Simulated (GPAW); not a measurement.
# Cr2C(OH)2 MXene monolayer: simulated STM images

Aim: Tersoff-Hamann images of Cr2C(OH)2 MXene monolayer at several biases.

Main program and level: GPAW 26.7.0; GPAW, PAW setups; layer in a repeated cell with vacuum, relaxation of atoms and in-plane cell, in the first sound run; inputs show where later runs differ.

## (1) Starting point

The cell holds 7 atoms: 2 H, 2 O, 2 Cr and 1 C. Its edges and angles: a = 2.836 Å, b = 2.836 Å, c = 20.169 Å, α = 90.0°, β = 90.0°, γ = 120.0°. Vacuum lies along c.

## (2) Relaxation

Forces are removed first; all later runs use this geometry.

The input, run.py:

```python
import json
import numpy as np
from ase import Atoms
from ase.filters import FrechetCellFilter
from ase.optimize import BFGS
from gpaw import GPAW, PW

slab = Atoms(
    ['H', 'O', 'Cr', 'C', 'Cr', 'O', 'H'],
    positions=[
        [-0.00000, 1.63735, 7.00000],
        [-0.00000, 1.63735, 7.98000],
        [1.41799, 0.81868, 8.96539],
        [0.00000, 0.00000, 10.08439],
        [-0.00000, 1.63735, 11.20339],
        [1.41799, 0.81868, 12.18879],
        [1.41799, 0.81868, 13.16879]],
    cell=[[2.83598, 0.0, 0.0], [-1.41799, 2.45603, 0.0], [0.0, 0.0, 20.1688]],
    pbc=[True, True, True],
    magmoms=[0.0, 0.0, 2.0, 0.0, 2.0, 0.0, 0.0])

slab.calc = GPAW(mode=PW(600), xc='PBE', kpts={'size': (12, 12, 1), 'gamma': True},
                 occupations={'name': 'fermi-dirac', 'width': 0.05}, nbands='160%',
                 convergence={'density': 1e-05}, maxiter=200,
                 symmetry={'tolerance': 1e-3}, txt='slab.txt')
result = {}
# The in-plane cell is free; stress needs a cell that repeats along all three vectors
path = []
opt = BFGS(FrechetCellFilter(slab, mask=[1, 1, 0, 0, 0, 1]), maxstep=0.2)
opt.attach(lambda: path.append((slab.get_potential_energy(), slab.positions.tolist(), slab.get_forces().tolist())))
result['relaxed'] = bool(opt.run(fmax=0.02, steps=45))
result['path'] = path
result['cell'] = slab.cell.tolist()
print('in-plane lattice', slab.cell.cellpar().round(4)[[0, 1, 5]])
energy = slab.get_potential_energy()
fermi = slab.calc.get_fermi_level()
v = slab.calc.get_electrostatic_potential().mean((0, 1)) - fermi
n = slab.calc.get_pseudo_density().mean((0, 1))
L = slab.cell[2, 2]
z = np.arange(len(v)) * L / len(v)
low, high = slab.positions[:, 2].min(), slab.positions[:, 2].max()
below, above = np.interp([low - 4.8, high + 4.8], z, v)
slopes = [np.interp(x, z, np.gradient(v, z)) for x in (low - 4.8, high + 4.8)]
eps = np.array([[slab.calc.get_eigenvalues(k, s) for k in range(len(slab.calc.get_ibz_k_points()))]
                for s in range(slab.calc.get_number_of_spins())]) - fermi
top, bottom = eps[eps < 0].max(), eps[eps > 0].min()
dipole = slab.get_dipole_moment()[2]
print(f'energy {energy:.4f} eV, Fermi level {fermi:.4f} eV, dipole {dipole:.5f} e A')
print(f'potential 4.8 A off the faces, from the Fermi level: lower {below:.4f} eV, upper {above:.4f} eV')
print(f'slope of the potential there: lower {slopes[0]:.5f}, upper {slopes[1]:.5f} eV/A')
print(f'nearest levels on the mesh: {top:.4f} and {bottom:.4f} eV')
print('magnetic moment', round(slab.get_magnetic_moment(), 3))
result.update(energy=energy, fermi=fermi, dipole=dipole, below=below, above=above, slopes=slopes, edges=[top, bottom],
              z=z.tolist(), v=v.tolist(), n=n.tolist(), positions=slab.positions.tolist(),
              forces=slab.get_forces(apply_constraint=False).tolist(), moments=slab.get_magnetic_moments().tolist())
json.dump(result, open('result.json', 'w'))
```

On the command line:

```sh
$ OMP_NUM_THREADS=1 OPENBLAS_NUM_THREADS=1 python run.py
```

What it wrote:

```text
Step          Energy          fmax
BFGS:    0      -47.911339        4.117152
BFGS:    1      -48.545922        2.881485
BFGS:    2      -49.031970        1.177149
BFGS:    3      -49.187888        0.974175
BFGS:    4      -49.340461        1.170604
BFGS:    5      -49.489014        0.906456
BFGS:    6      -49.557563        0.753663
BFGS:    7      -49.666718        0.163772
BFGS:    8      -49.664269        0.104371
BFGS:    9      -49.663482        0.080776
BFGS:   10      -49.664468        0.086965
BFGS:   11      -49.671103        0.094432
BFGS:   12      -49.680557        0.079884
BFGS:   13      -49.688701        0.040773
BFGS:   14      -49.690331        0.009339
in-plane lattice [  3.0076   3.0076 120.    ]
energy -49.6788 eV, Fermi level 1.7713 eV, dipole 0.00003 e A
potential 4.8 A off the faces, from the Fermi level: lower 1.6613 eV, upper 1.6623 eV
slope of the potential there: lower -0.00296, upper 0.00249 eV/A
nearest levels on the mesh: -0.0053 and 0.0395 eV
magnetic moment 4.502
```

Wall time 44 min (1 thread of Arm Neoverse V1, shared host); peak memory 0.63 GiB.

Numbers from this step:

* dipole along the normal: 3.20e-5 e·Å
* levels nearest the Fermi level on the mesh: -0.005259, 0.03954 eV from the Fermi level
* site moments: 0.003979, 0.009676, 2.170, -0.1084, 2.170, 0.009676, 0.003979 μB
* sum of the site moments: 4.259 μB

The electrostatic potential energy of an electron (without an applied field's), less the Fermi level, planar mean oscillates, so the rows of the table below give means over windows of 1 Å about each position, cut where the curve ends. Its maxima inside the range that stand out by 2 % of the span (Å: eV): 7.1: 0.108, 8.2: -5.22, 9.7: -8.83, 10.5: -8.83, 11.9: -5.21, 13.0: 0.111. Its minima: 6.8: -1.11, 7.8: -10.5, 9.0: -16.7, 10.1: -13.3, 11.2: -16.7, 12.4: -10.5, 13.4: -1.10.

Table of electrostatic potential energy of an electron (without an applied field's), less the Fermi level, planar mean by z; means over each step:

```
z (Å)  electrostatic potential energy of an electron (without an applied field's), less the Fermi level, planar mean (eV)
    0                                                                                                                1.66
    1                                                                                                                1.66
    2                                                                                                                1.66
    3                                                                                                                1.65
    4                                                                                                                1.63
    5                                                                                                                1.53
    6                                                                                                               0.989
    7                                                                                                              -0.828
    8                                                                                                               -7.39
    9                                                                                                               -13.5
   10                                                                                                               -10.7
   11                                                                                                               -13.4
   12                                                                                                               -7.93
   13                                                                                                               -1.86
   14                                                                                                               0.703
   15                                                                                                                1.50
   16                                                                                                                1.62
   17                                                                                                                1.65
   18                                                                                                                1.66
   19                                                                                                                1.66
   20                                                                                                                1.66
```

The pseudo valence density, planar mean oscillates, so the rows of the table below give means over windows of 1.09 Å about each position, cut where the curve ends. Its maxima inside the range that stand out by 2 % of the span (Å: e/Å³): 7.9: 0.942, 9.1: 0.646, 10.1: 0.613, 11.1: 0.646, 12.3: 0.942. Its minima: 8.6: 0.423, 9.4: 0.550, 10.8: 0.550, 11.6: 0.423.

Pseudo valence density, planar mean against z; means over each step:

```
z (Å)  pseudo valence density, planar mean (e/Å³)
 2.73                                      6.3e-5
 3.82                                      2.6e-4
 4.91                                     0.00139
 6.00                                      0.0217
 7.09                                       0.333
 8.18                                       0.664
 9.27                                       0.584
10.36                                       0.590
11.45                                       0.542
12.54                                       0.671
13.63                                       0.102
14.72                                     0.00458
15.81                                      5.7e-4
16.90                                      1.3e-4
17.99                                      3.0e-5
```

Site moment by atom:

```
atom  site moment (μB)
  H1              0.00
  O2              0.01
 Cr3              2.17
  C4             -0.11
 Cr5              2.17
  O6              0.01
  H7              0.00
```

The relaxation lowered the energy of the cell by 1.79 eV (energies extrapolated to zero smearing; the optimiser's log prints free energies). The largest force left on a free atom is 0.0093 eV/Å.

(Continued in part 2 of 2.)

[Logs are printed without paths, hosts, clocks, repeated set-up lines and the standing remarks that a program may print on its own settings, such as how far it seeks lower states.]

[Hosts, paths, dates, database ids (printed as entryN), source tags and the programs' standing remarks are cut or masked in the printed files.]
